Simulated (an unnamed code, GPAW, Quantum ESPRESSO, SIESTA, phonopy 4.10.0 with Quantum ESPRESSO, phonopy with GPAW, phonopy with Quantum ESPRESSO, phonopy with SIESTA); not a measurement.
# TlSnH3 (Pm-3m): modes at Γ in several programs

Wanted: relaxed cell and Γ modes of TlSnH3 (Pm-3m), from more than one program.

Calculated with Quantum ESPRESSO 7.5; DFT LDA, scalar-relativistic, plane waves, JTH PAW pseudopotentials (first level).

The structure was built from a prototype and need not be the compound's stable phase.

## (1) The structure

It takes space group Pm-3m (No. 221, cubic). Conventional cell: a = 4.802 Å, b = 4.802 Å, c = 4.802 Å, α = 90.00°, β = 90.00°, γ = 90.00°. Nearest to Tl lie 12 H at 3.40 Å. Nearest to Sn lie 6 H at 2.40 Å. Nearest to H lie 2 Sn at 2.40 Å. Farther neighbours are not listed.

As a file:

```cif
data_structure
_symmetry_space_group_name_H-M 'Pm-3m'
_symmetry_Int_Tables_number 221
_cell_length_a 4.8020
_cell_length_b 4.8020
_cell_length_c 4.8020
_cell_angle_alpha 90.000
_cell_angle_beta 90.000
_cell_angle_gamma 90.000
_cell_volume 110.73
loop_
_atom_site_label
_atom_site_type_symbol
_atom_site_symmetry_multiplicity
_atom_site_Wyckoff_symbol
_atom_site_fract_x
_atom_site_fract_y
_atom_site_fract_z
_atom_site_occupancy
Tl1 Tl 1 a 0.00000 0.00000 0.00000 1
Sn1 Sn 1 b 0.50000 0.50000 0.50000 1
H1 H 3 c 0.50000 0.50000 0.00000 1
```

## (2) A first look

A cheap run with smearing and empty bands tells whether the crystal has a gap, which sets the smearing width and the k meshes later on.

This step: DFT LDA, scalar-relativistic, plane waves, PAW; PAW set soft_1 (unnamed code).

input.yaml

```yaml
crystal:
  lattice:
    - [4.802, 0.0, 0.0]
    - [0.0, 4.802, 0.0]
    - [0.0, 0.0, 4.802]
  atoms:
    - { symbol: Tl, position: [0.0, 0.0, 0.0] }
    - { symbol: Sn, position: [0.5, 0.5, 0.5] }
    - { symbol: H, position: [0.5, 0.5, 0.0] }
    - { symbol: H, position: [0.5, 0.0, 0.5] }
    - { symbol: H, position: [0.0, 0.5, 0.5] }
kpoints:
  mp_grid: { grid: [4, 4, 4] }
hamiltonian:
  xc: lda
  pseudopotentials: { kind: paw, paw: { folder: soft_1 }, xc_functional: pbe }
scf:
  occupations: { method: gaussian, width: 0.1 }
output:
  forces: true
  stress: true
  eigenvalues: true
```

On the command line:

```bash
> dft run input.yaml --threads 4 --pin off --max-ram 9216MiB --backend cpu --events-out ev --progress --plain --runs-dir out
```

Numbers of over 12 decimals in the logs are rounded to 6 here.

The program printed:

```text
Engine: dft, aarch64-unknown-linux-gnu
Pseudopotentials: kind: paw
Pseudopotential: Tl, paw, valence charge 13, recommended cutoff 420 eV (normal), soft_1/Tl.paw
Pseudopotential: Sn, paw, valence charge 14, recommended cutoff 420 eV (normal), soft_1/Sn.paw
Pseudopotential: H, paw, valence charge 1, recommended cutoff 420 eV (normal), soft_1/H.paw
Functional definition: SPW92
  exchange = slater_x
  correlation = pw_c
Crystal: 5 atoms, lattice volume = 110.730 Å³
Basis set: ecut = 420 eV, 2109 PW (Γ)
Bands: 20, of which v1, the nominal top of the filled ones, is band 15 counted from 1 (14 counted from 0)
Symmetry: 48 space group operations
Space group: Pm-3m (ITA 221), of the structure as read, at distance tolerance 4.8e-5 Å
k-points: 10 of 64
Non-local potential: Tl, projectors of the file, l = 0: 2, l = 1: 2, l = 2: 2, l = 3: 1
Non-local potential: Sn, projectors of the file, l = 0: 2, l = 1: 2, l = 2: 2, l = 3: 1
[...]
--- Forces (eV/Å), atoms counted from 1 ---
  atom   1  Tl     0.00000000     0.00000000     0.00000000
  atom   2  Sn     0.00000000    -0.00000000    -0.00000000
  atom   3  H     -0.00000000    -0.00000000     0.00000000
  atom   4  H     -0.00000000     0.00000000    -0.00000000
  atom   5  H      0.00000000    -0.00000000    -0.00000000
  max |Σ_I F_I| component: 7.95e-30 eV/Å
--- Stress (GPa, compression-positive) ---
       -7.248452      -0.000000       0.000000
        0.000000      -7.248452       0.000000
        0.000000       0.000000      -7.248452
  P = ⅓ Tr σ = -7.2485 GPa (-72.485 kbar)
--- Band table (eV; the first three rows and the last of 10) ---
  k-point 0: bands = [... 11 lower, -1.4641, 2.3133, 2.3133, 3.7496, 3.7496, 3.7496, 5.9272, 7.8305, ... 1 higher]
  k-point 1: bands = [... 11 lower, -1.8906, 1.1922, 2.3607, 4.1002, 4.1002, 4.4823, 5.9596, 7.1050, ... 1 higher]
  k-point 2: bands = [... 11 lower, -2.7249, 1.0012, 2.4105, 3.5515, 4.6918, 4.6918, 6.1553, 6.1553, ... 1 higher]
  k-point 9: bands = [... 11 lower, -1.7805, 0.2808, 0.2808, 0.2808, 4.0538, 4.0538, 4.0538, 10.1199, ... 1 higher]
[key lines of the parts left out:]
SCF converged after 8 iterations
Free energy (F): -17071.303638 eV
Fermi energy:    4.045599 eV
```

The job ended after 1.2 s (4 threads of Arm Neoverse V1, shared host; peak memory 0.34 GiB; 2.6 s of CPU time).

Worked out from the results:

| Item | Value |
| --- | --- |
| pressure | -7.248 GPa |
| volume per atom | 22.15 Å³ |
| gap on the k-mesh | 0 eV |

No gap opens on this mesh, so smearing is kept; the start stands at -7.2 GPa.

## (3) The level's own cell, Quantum ESPRESSO LDA

A level has its own equilibrium cell, which is sought here; levels that aren't relaxed below take the first one's cell. Plane waves with JTH PAW potentials: the basis doesn't move with the atoms and converges with the cutoff.

This step: DFT LDA, scalar-relativistic, plane waves, JTH PAW pseudopotentials (Quantum ESPRESSO 7.5).

relax.py

```python
import os
import numpy as np
from ase.io import read, write
from ase.calculators.espresso import Espresso, EspressoProfile
from ase.constraints import FixSymmetry
from ase.optimize import BFGS
from ase.filters import FrechetCellFilter

def calculator(label):
    return Espresso(profile=EspressoProfile(command='mpirun -n 4 pw.x -nk 4', pseudo_dir=os.path.abspath('pseudo')), directory=label,
                    pseudopotentials={'Tl': 'Tl.upf', 'Sn': 'Sn.upf', 'H': 'H.upf'}, kpts=(8, 8, 8),
                    input_data=dict(ecutwfc=54.0, ecutrho=270.0, occupations='smearing', smearing='fd', degauss=0.00735, conv_thr=1e-10,
                                    mixing_beta=0.7, electron_maxstep=200, tprnfor=True, tstress=True))

atoms = read('POSCAR')
atoms.set_constraint(FixSymmetry(atoms, symprec=1e-3))
atoms.calc = calculator('relax')
opt = BFGS(FrechetCellFilter(atoms), trajectory='relax.traj')
if not opt.run(fmax=0.002, steps=80):
    raise RuntimeError('relaxation not converged')
print('cell', atoms.cell.cellpar().round(4), 'volume per atom', round(atoms.get_volume() / len(atoms), 4))
```

POSCAR

```
Tl Sn H 
 1.0000000000000000
     4.8019999999999996    0.0000000000000000    0.0000000000000000
     0.0000000000000000    4.8019999999999996    0.0000000000000000
     0.0000000000000000    0.0000000000000000    4.8019999999999996
 Tl  Sn  H  
   1   1   3
Direct
  0.0000000000000000  0.0000000000000000  0.0000000000000000
  0.5000000000000000  0.5000000000000000  0.5000000000000000
  0.5000000000000000  0.5000000000000000  0.0000000000000000
  0.5000000000000000  0.0000000000000000  0.5000000000000000
  0.0000000000000000  0.5000000000000000  0.5000000000000000
```

On the command line:

```bash
> python relax.py
```

The program printed:

```text
[clock times left out]
Step          Energy          fmax
BFGS:    0   -17000.239996        1.058403
BFGS:    1   -17000.286108        1.047354
BFGS:    2   -17000.844007        0.878826
BFGS:    3   -17001.279858        0.637000
BFGS:    4   -17001.547394        0.315085
BFGS:    5   -17001.593051        0.105877
BFGS:    6   -17001.605399        0.012566
BFGS:    7   -17001.604908        0.000051
cell [ 4.1192  4.1192  4.1192 90.     90.     90.    ] volume per atom 13.9788
```

Relaxation path:

```
step  energy less that of the first step (eV)  volume (Å³)
   1                                   0.0000       110.73
   2                                  -0.0461       109.73
   3                                  -0.6040        97.32
   4                                  -1.0399        86.32
   5                                  -1.3074        76.56
   6                                  -1.3531        68.07
   7                                  -1.3654        70.11
   8                                  -1.3649        69.89
```

| cell as run | before | after | change |
| --- | --- | --- | --- |
| a (Å) | 4.802 | 4.119 | -14.2 % |
| b (Å) | 4.802 | 4.119 | -14.2 % |
| c (Å) | 4.802 | 4.119 | -14.2 % |
| volume (Å³/atom) | 22.15 | 13.98 | -36.9 % |

The relaxed structure:

```xyz
5
Lattice="4.1192 0.0000 0.0000 0.0000 4.1192 0.0000 0.0000 0.0000 4.1192" Properties=species:S:1:pos:R:3 pbc="T T T"
Tl    0.0000    0.0000    0.0000
Sn    2.0596    2.0596    2.0596
H     2.0596    2.0596    0.0000
H     2.0596    0.0000    2.0596
H     0.0000    2.0596    2.0596
```

Worked out from the results:

```
volume per atom : 13.98 Å³
```

The cutoff is raised for this step, since the stress converges more slowly than the forces and a low one would shrink the cell.

## (4) Forces on displaced atoms, Quantum ESPRESSO LDA (own cell)

At the zone centre all cells move alike, so single atoms of the unit cell are moved, by 0.02 Å along the few directions that symmetry leaves unlike.

forces.py

```python
import os
import numpy as np
from ase.io import read, write
from ase.calculators.espresso import Espresso, EspressoProfile
from glob import glob

def calculator(label):
    return Espresso(profile=EspressoProfile(command='mpirun -n 4 pw.x -nk 4', pseudo_dir=os.path.abspath('pseudo')), directory=label,
                    pseudopotentials={'Tl': 'Tl.upf', 'Sn': 'Sn.upf', 'H': 'H.upf'}, kpts=(8, 8, 8),
                    input_data=dict(ecutwfc=40.0, ecutrho=200.0, occupations='smearing', smearing='fd', degauss=0.00735, conv_thr=1e-10,
                                    mixing_beta=0.7, electron_maxstep=200, tprnfor=True, tstress=False))

forces = []
for name in sorted(glob('POSCAR-*')):
    atoms = read(name, format='vasp')
    atoms.calc = calculator(name.replace('POSCAR', 'disp'))
    forces.append(atoms.get_forces())
    print(name, 'energy', round(atoms.get_potential_energy(), 6), 'eV  largest force', round(float(abs(forces[-1]).max()), 5), 'eV/A', flush=True)
np.save('forces.npy', np.array(forces))
```

POSCAR

```
Tl Sn H 
 1.0000000000000000
     4.1192020999999981    0.0000000000000000    0.0000000000000000
     0.0000000000000000    4.1192020999999981    0.0000000000000000
     0.0000000000000000    0.0000000000000000    4.1192020999999981
 Tl  Sn  H  
   1   1   3
Direct
  0.0000000000000000  0.0000000000000000  0.0000000000000000
  0.5000000000000000  0.5000000000000000  0.5000000000000000
  0.5000000000000000  0.5000000000000000  0.0000000000000000
  0.5000000000000000  0.0000000000000000  0.5000000000000000
  0.0000000000000000  0.5000000000000000  0.5000000000000000
```

displace.py

```python
import phonopy
from phonopy.interface.calculator import read_crystal_structure, write_supercells_with_displacements

cell, info = read_crystal_structure('POSCAR', interface_mode='vasp')
ph = phonopy.Phonopy(cell, supercell_matrix=[1, 1, 1], primitive_matrix='P')
ph.generate_displacements(distance=0.02)
write_supercells_with_displacements('vasp', ph.supercell, ph.supercells_with_displacements)
ph.save('phonopy_disp.yaml')
print(len(ph.supercells_with_displacements), 'displaced supercells of', len(ph.supercell), 'atoms')
```

On the command line:

```bash
> python displace.py
> python forces.py
```

The program printed:

```text
POSCAR-001 energy -17001.554805 eV  largest force 0.02618 eV/A
POSCAR-002 energy -17001.55469 eV  largest force 0.03753 eV/A
POSCAR-003 energy -17001.555057 eV  largest force 0.00772 eV/A
```

The largest force components lie between 0.0077 and 0.038 eV/Å. The forces are taken at 40 Ry, well under the cutoff of the relaxation, so they carry a larger basis error.

## (5) From forces to phonons, Quantum ESPRESSO LDA (own cell)

Forces over shifts give the constants, symmetry fills in the rest, and the drift of the forces is removed so that the acoustic modes vanish at Γ.

phonons.py

```python
import numpy as np
import phonopy

ph = phonopy.load('phonopy_disp.yaml', produce_fc=False, is_nac=False)
f = np.load('forces.npy')
ph.forces = f - f.mean(axis=1, keepdims=True)
ph.produce_force_constants()
ph.symmetrize_force_constants()
ph.run_qpoints([[0, 0, 0]])
print('THz', np.round(ph.qpoints.frequencies[0], 3))
ph.set_irreps([0, 0, 0], degeneracy_tolerance=0.05)
ph.show_irreps()
```

On the command line:

```bash
> python phonons.py
```

The program printed:

```text
THz [-10.647 -10.647 -10.647  -0.     -0.      0.      2.056   2.056   2.056
  11.144  11.144  11.144  11.9    11.9    11.9  ]

-------------------------------
  Irreducible representations
-------------------------------
q-point: [0. 0. 0.]
Point group: m-3m
Point group at q-point: m-3m

Original rotation matrices:

     1         2         3         4         5         6
 --------  --------  --------  --------  --------  --------
  1  0  0  -1  0  0   0 -1  0   0  1  0  -1  0  0   1  0  0
  0  1  0   0 -1  0   1  0  0  -1  0  0   0 -1  0   0  1  0
  0  0  1   0  0 -1   0  0  1   0  0 -1   0  0  1   0  0 -1

     7         8         9        10        11        12
 --------  --------  --------  --------  --------  --------
  0  1  0   0 -1  0   1  0  0  -1  0  0   0 -1  0   0  1  0
 -1  0  0   1  0  0   0 -1  0   0  1  0  -1  0  0   1  0  0
  0  0  1   0  0 -1   0  0 -1   0  0  1   0  0 -1   0  0  1

    13        14        15        16        17        18
 --------  --------  --------  --------  --------  --------
 -1  0  0   1  0  0   0  1  0   0 -1  0   0  0  1   0  0 -1
  0  1  0   0 -1  0   1  0  0  -1  0  0   1  0  0  -1  0  0
  0  0 -1   0  0  1   0  0 -1   0  0  1   0  1  0   0 -1  0

    19        20        21        22        23        24
 --------  --------  --------  --------  --------  --------
  0  0  1   0  0 -1   0  0  1   0  0 -1   0  0  1   0  0 -1
  0 -1  0   0  1  0  -1  0  0   1  0  0   0  1  0   0 -1  0
  1  0  0  -1  0  0   0 -1  0   0  1  0  -1  0  0   1  0  0

    25        26        27        28        29        30
 --------  --------  --------  --------  --------  --------
  0  0 -1   0  0  1   0  0 -1   0  0  1   0  0 -1   0  0  1
  1  0  0  -1  0  0   0 -1  0   0  1  0  -1  0  0   1  0  0
  0 -1  0   0  1  0  -1  0  0   1  0  0   0  1  0   0 -1  0

    31        32        33        34        35        36
 --------  --------  --------  --------  --------  --------
  0  0 -1   0  0  1   0  1  0   0 -1  0   1  0  0  -1  0  0
[...]
37        38        39        40        41        42
 --------  --------  --------  --------  --------  --------
[...]
43        44        45        46        47        48
 --------  --------  --------  --------  --------  --------
[...]
Transformation matrix:

 1.000  0.000  0.000
 0.000  1.000  0.000
 0.000  0.000  1.000

Rotation matrices after transformation matrix:

     E         i        C4        S4       C4^2       sgh
 --------  --------  --------  --------  --------  --------
[...]
C4        S4       C4^2       sgh       C2        sgd
 --------  --------  --------  --------  --------  --------
[...]
C4^2       sgh       C2        sgd       C3        S6
 --------  --------  --------  --------  --------  --------
[...]
C2        sgd       C3        S6        C4        S4
 --------  --------  --------  --------  --------  --------
[...]
C3        S6        C2        sgd       C3        S6
 --------  --------  --------  --------  --------  --------
[...]
C4        S4        C3        S6        C4        S4
 --------  --------  --------  --------  --------  --------
[...]
0  1  0   0 -1  0   0  0  1   0  0 -1   0  0  1   0  0 -1
  1  0  0  -1  0  0   1  0  0  -1  0  0   0 -1  0   0  1  0

    C3        S6        C2        sgd       C3        S6
 --------  --------  --------  --------  --------  --------
  0 -1  0   0  1  0  -1  0  0   1  0  0   0 -1  0   0  1  0
  0  0  1   0  0 -1   0  0  1   0  0 -1   0  0 -1   0  0  1
 -1  0  0   1  0  0   0  1  0   0 -1  0   1  0  0  -1  0  0

    C2        sgd       C3        S6        C4        S4
 --------  --------  --------  --------  --------  --------
 -1  0  0   1  0  0   0  1  0   0 -1  0   1  0  0  -1  0  0
  0  0 -1   0  0  1   0  0 -1   0  0  1   0  0 -1   0  0  1
  0 -1  0   0  1  0  -1  0  0   1  0  0   0  1  0   0 -1  0

Character table:

  1 ( -10.647): T1u
    ( 3,   0.0) ( 3, 180.0) ( 1,   0.0) ( 1, 180.0) ( 1, 180.0) ( 1,   0.0)
    ( 1,   0.0) ( 1, 180.0) ( 1, 180.0) ( 1,   0.0) ( 1, 180.0) ( 1,   0.0)
    ( 1, 180.0) ( 1,   0.0) ( 1, 180.0) ( 1,   0.0) ( 0,   0.0) ( 0,   0.0)
    ( 1, 180.0) ( 1,   0.0) ( 0,   0.0) ( 0,   0.0) ( 1,   0.0) ( 1, 180.0)
    ( 0,   0.0) ( 0,   0.0) ( 1, 180.0) ( 1,   0.0) ( 0,   0.0) ( 0,   0.0)
    ( 1,   0.0) ( 1, 180.0) ( 0,   0.0) ( 0,   0.0) ( 1,   0.0) ( 1, 180.0)
    ( 0,   0.0) ( 0,   0.0) ( 1, 180.0) ( 1,   0.0) ( 0,   0.0) ( 0,   0.0)
    ( 1, 180.0) ( 1,   0.0) ( 0,   0.0) ( 0,   0.0) ( 1,   0.0) ( 1, 180.0)

  4 (  -0.000): T1u
    ( 3,   0.0) ( 3, 180.0) ( 1,   0.0) ( 1, 180.0) ( 1, 180.0) ( 1,   0.0)
    ( 1,   0.0) ( 1, 180.0) ( 1, 180.0) ( 1,   0.0) ( 1, 180.0) ( 1,   0.0)
    ( 1, 180.0) ( 1,   0.0) ( 1, 180.0) ( 1,   0.0) ( 0,   0.0) ( 0,   0.0)
    ( 1, 180.0) ( 1,   0.0) ( 0,   0.0) ( 0,   0.0) ( 1,   0.0) ( 1, 180.0)
    ( 0,   0.0) ( 0,   0.0) ( 1, 180.0) ( 1,   0.0) ( 0,   0.0) ( 0,   0.0)
    ( 1,   0.0) ( 1, 180.0) ( 0,   0.0) ( 0,   0.0) ( 1,   0.0) ( 1, 180.0)
    ( 0,   0.0) ( 0,   0.0) ( 1, 180.0) ( 1,   0.0) ( 0,   0.0) ( 0,   0.0)
    ( 1, 180.0) ( 1,   0.0) ( 0,   0.0) ( 0,   0.0) ( 1,   0.0) ( 1, 180.0)

  7 (   2.056): T1u
[...]
10 (  11.144): T1u
[...]
13 (  11.900): T2u
    ( 3,   0.0) ( 3, 180.0) ( 1, 180.0) ( 1,   0.0) ( 1, 180.0) ( 1,   0.0)
    ( 1, 180.0) ( 1,   0.0) ( 1, 180.0) ( 1,   0.0) ( 1,   0.0) ( 1, 180.0)
    ( 1, 180.0) ( 1,   0.0) ( 1,   0.0) ( 1, 180.0) ( 0,   0.0) ( 0,   0.0)
    ( 1,   0.0) ( 1, 180.0) ( 0,   0.0) ( 0,   0.0) ( 1, 180.0) ( 1,   0.0)
    ( 0,   0.0) ( 0,   0.0) ( 1,   0.0) ( 1, 180.0) ( 0,   0.0) ( 0,   0.0)
    ( 1, 180.0) ( 1,   0.0) ( 0,   0.0) ( 0,   0.0) ( 1, 180.0) ( 1,   0.0)
    ( 0,   0.0) ( 0,   0.0) ( 1,   0.0) ( 1, 180.0) ( 0,   0.0) ( 0,   0.0)
    ( 1,   0.0) ( 1, 180.0) ( 0,   0.0) ( 0,   0.0) ( 1, 180.0) ( 1,   0.0)
```

Numbers from this step:

| Property | Result |
| --- | --- |
| highest optical zone-centre mode (no LO-TO term) | 396.9 cm⁻¹ |
| lowest optical zone-centre mode | -355.2 cm⁻¹ |

No LO-TO term; unit eigenvectors of the mass-weighted matrix. The modes at Γ (shares of kinetic energy by element, %) (negative means imaginary):

```csv
mode,frequency (cm⁻¹),symmetry,Tl %,Sn %,H %
1,-355.2,T1u,0,1,99
2,-355.2,T1u,0,1,99
3,-355.2,T1u,0,1,99
4,0.0,T1u,63,36,1
5,0.0,T1u,63,36,1
6,0.0,T1u,63,36,1
7,68.6,T1u,37,62,1
8,68.6,T1u,37,62,1
9,68.6,T1u,37,62,1
10,371.7,T1u,0,1,99
11,371.7,T1u,0,1,99
12,371.7,T1u,0,1,99
13,396.9,T2u,0,0,100
14,396.9,T2u,0,0,100
15,396.9,T2u,0,0,100
```

Displacements in mode 2 (-355.2 cm⁻¹), the largest set to 1:
```
Tl1  0.00  0.00  0.00
Sn2  0.00  0.00 -0.01
H3   0.00  0.00  1.00
H4   0.00 -0.41  0.00
H5   0.00  0.00  0.00
```

Displacements in mode 11 (371.7 cm⁻¹), the largest set to 1:
```
Tl1  0.00  0.00  0.00
Sn2  0.00 -0.02 -0.01
H3   0.00  1.00  0.00
H4   0.00  0.00  0.88
H5   0.00  1.00  0.88
```

The lowest optical mode at Γ is imaginary, 355i cm⁻¹.

## (6) Forces on displaced atoms, SIESTA LDA DZP

Strictly confined atomic orbitals (DZP) keep the basis small; forces then carry an error of the basis and a ripple from the real-space grid.

This step: DFT LDA, numerical atomic orbitals (DZP), PseudoDojo norm-conserving pseudopotentials converted to PSML (SIESTA 5.4.2).

forces.py

```python
import os
import numpy as np
from ase.io import read, write
from ase.units import Rydberg
from ase.calculators.siesta import Siesta
from ase.calculators.siesta.parameters import Species
from glob import glob

def calculator(label):
    return Siesta(label='siesta', directory=label, command='mpirun -n 4 siesta < PREFIX.fdf > PREFIX.out', xc='PW92', basis_set='DZP',
                  energy_shift=0.002 * Rydberg, mesh_cutoff=800 * Rydberg, spin='non-polarized', pseudo_path=os.path.abspath('pseudo'), symlink_pseudos=True,
                  species=[Species(symbol=e, basis_set='DZP', pseudopotential=e + '.psml') for e in ['Tl', 'Sn', 'H']],
                  fdf_arguments={'kgrid.MonkhorstPack': ['10 0 0 0.0', '0 10 0 0.0', '0 0 10 0.0'], 'SCF.DM.Tolerance': 1e-6, 'MaxSCFIterations': 200, 'SCF.MustConverge': True,
                                 'ElectronicTemperature': '0.1 eV', 'SCF.Mixer.Weight': 0.2, 'SCF.Mixer.History': 8, 'Diag.ParallelOverK': True,
                                 'Grid.CellSampling': ['0.5 0.5 0.0', '0.5 0.0 0.5', '0.0 0.5 0.5']})

forces = []
for name in sorted(glob('POSCAR-*')):
    atoms = read(name, format='vasp')
    atoms.calc = calculator(name.replace('POSCAR', 'disp'))
    forces.append(atoms.get_forces())
    print(name, 'energy', round(atoms.get_potential_energy(), 6), 'eV  largest force', round(float(abs(forces[-1]).max()), 5), 'eV/A', flush=True)
np.save('forces.npy', np.array(forces))
```

POSCAR is that of step 4.

displace.py is that of step 4.

On the command line:

```bash
> python displace.py
> python forces.py
```

The program printed:

```text
POSCAR-001 energy -3833.709727 eV  largest force 0.03186 eV/A
POSCAR-002 energy -3833.709603 eV  largest force 0.04248 eV/A
POSCAR-003 energy -3833.71001 eV  largest force 0.00668 eV/A
```

Worked out from the results:

- net force left over, by displaced cell: 8.00e-5, 2.00e-5, 1.00e-5 eV/Å

The largest force components lie between 0.0067 and 0.042 eV/Å.

[end of part 1 of 3]

[Host names and launcher messages were left out of these logs when they were recorded.]

[Logs are printed without paths, hosts, clocks, repeated set-up lines and the standing remarks that a program may print on its own settings, such as how far it seeks lower states.]

[Hosts, paths, dates, database ids (printed as entryN), source tags and the programs' standing remarks are cut or masked in the printed files.]
